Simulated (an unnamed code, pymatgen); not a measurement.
# What cell gives these lines?

A single-phase powder gives the lines below with neutrons of λ = 1.5402 Å. It contains La and Ca.

Simulated with pymatgen: kinematic powder neutron diffraction, constant wavelength, bound coherent scattering lengths of natural elements, Lorentz factor 1/(sin² θ cos θ), nuclear scattering alone; no thermal factor. In this Laue class inequivalent planes fall at the same angle; a line is named by one strong member, which may differ between radiations. Listed are the 25 strongest lines between 5° and 80°.

| 2θ (°) | I |
| --- | --- |
| 16.647 | 11.3 |
| 24.221 | 0.2 |
| 29.042 | 95.9 |
| 29.534 | 100.0 |
| 33.659 | 2.9 |
| 38.165 | 0.4 |
| 41.899 | 52.6 |
| 45.040 | 3.5 |
| 49.617 | 3.7 |
| 51.480 | 34.3 |
| 51.787 | 73.2 |
| 52.701 | 25.6 |
| 57.673 | 0.2 |
| 58.523 | 17.2 |
| 60.195 | 26.8 |
| 61.299 | 20.2 |
| 62.926 | 2.0 |
| 65.857 | 0.2 |
| 68.463 | 48.0 |
| 69.237 | 34.0 |
| 70.768 | 0.9 |
| 74.296 | 12.3 |
| 76.033 | 21.0 |
| 78.010 | 3.5 |
| 78.249 | 1.5 |

Find the lattice, the cell and the symmetry.

A cell with hexagonal axes accounts for every line: 1/d² = 4(h² + hk + k²)/(3a²) + l²/c². Least squares over the listed lines gives 4/(3a²) = 0.035336 and 1/c² = 0.074216 Å⁻².

| 2θ (°) | 1/d² obs | hkl | 1/d² calc |
| --- | --- | --- | --- |
| 16.647 | 0.03534 | 100 | 0.03534 |
| 24.221 | 0.07422 | 001 | 0.07422 |
| 29.042 | 0.10601 | 110 | 0.10601 |
| 29.534 | 0.10955 | 011 | 0.10955 |
| 33.659 | 0.14134 | 200 | 0.14135 |
| 38.165 | 0.18022 | 111 | 0.18022 |
| 41.899 | 0.21556 | 201 | 0.21556 |
| 45.040 | 0.24735 | 210 | 0.24735 |
| 49.617 | 0.29686 | 002 | 0.29686 |
| 51.480 | 0.31803 | 300 | 0.31803 |
| 51.787 | 0.32157 | 121 | 0.32157 |
| 52.701 | 0.33220 | 102 | 0.33220 |
| 57.673 | 0.39225 | 301 | 0.39224 |
| 58.523 | 0.40287 | 112 | 0.40287 |
| 60.195 | 0.42403 | 220 | 0.42404 |
| 61.299 | 0.43821 | 022 | 0.43821 |
| 62.926 | 0.45937 | 310 | 0.45937 |
| 65.857 | 0.49826 | 221 | 0.49825 |
| 68.463 | 0.53359 | 311 | 0.53359 |
| 69.237 | 0.54421 | 212 | 0.54422 |
| 70.768 | 0.56538 | 400 | 0.56538 |
| 74.296 | 0.61490 | 302 | 0.61489 |
| 76.033 | 0.63960 | 041 | 0.63960 |
| 78.010 | 0.66795 | 003 | 0.66794 |
| 78.249 | 0.67139 | 320 | 0.67139 |

Cell: a = 6.1427 Å, c = 3.6707 Å; volume 119.9 Å³.

In the true structure no condition holds for general hkl: the lattice is primitive. The space group sets no further condition on zones or rows. Absences alone leave P3, P-3, P312, P321, P3m1, P31m, P-31m, P-3m1, P6, P-6, P6/m, P622, P6mm, P-6m2, P-62m and P6/mmm; intensities must choose among them.

The lines alone don't give the cell's content. In the model, 1 formula unit of Ca2La fills the cell, 40.0 Å³ a site, density 3.03 g/cm³.

The pattern was computed from this structure, Ca₂La, P-3m1 (no. 164):

```csv
site,atom,x,y,z
1a,La,0,0,0
2d,Ca,2/3,1/3,0.6120
```

A made-up structure: cell and coordinates come from a PBE relaxation of a made-up starting structure.

Wall times of the underlying runs (Ca2La), all on 4 threads of Arm Neoverse V1, shared host:

| program | run | level | atoms | k-mesh | cutoff | wall time |
| --- | --- | --- | --- | --- | --- | --- |
| pymatgen | neutron powder pattern | – | – | – | – | 1.8 s |
| unnamed code | cell relaxation | PBE | 3 | 6×6×7 | 420 eV | 10 s |

[Logs are printed without paths, hosts, clocks, repeated set-up lines and the standing remarks that a program may print on its own settings, such as how far it seeks lower states.]

[A formula made up here can match a known compound.]
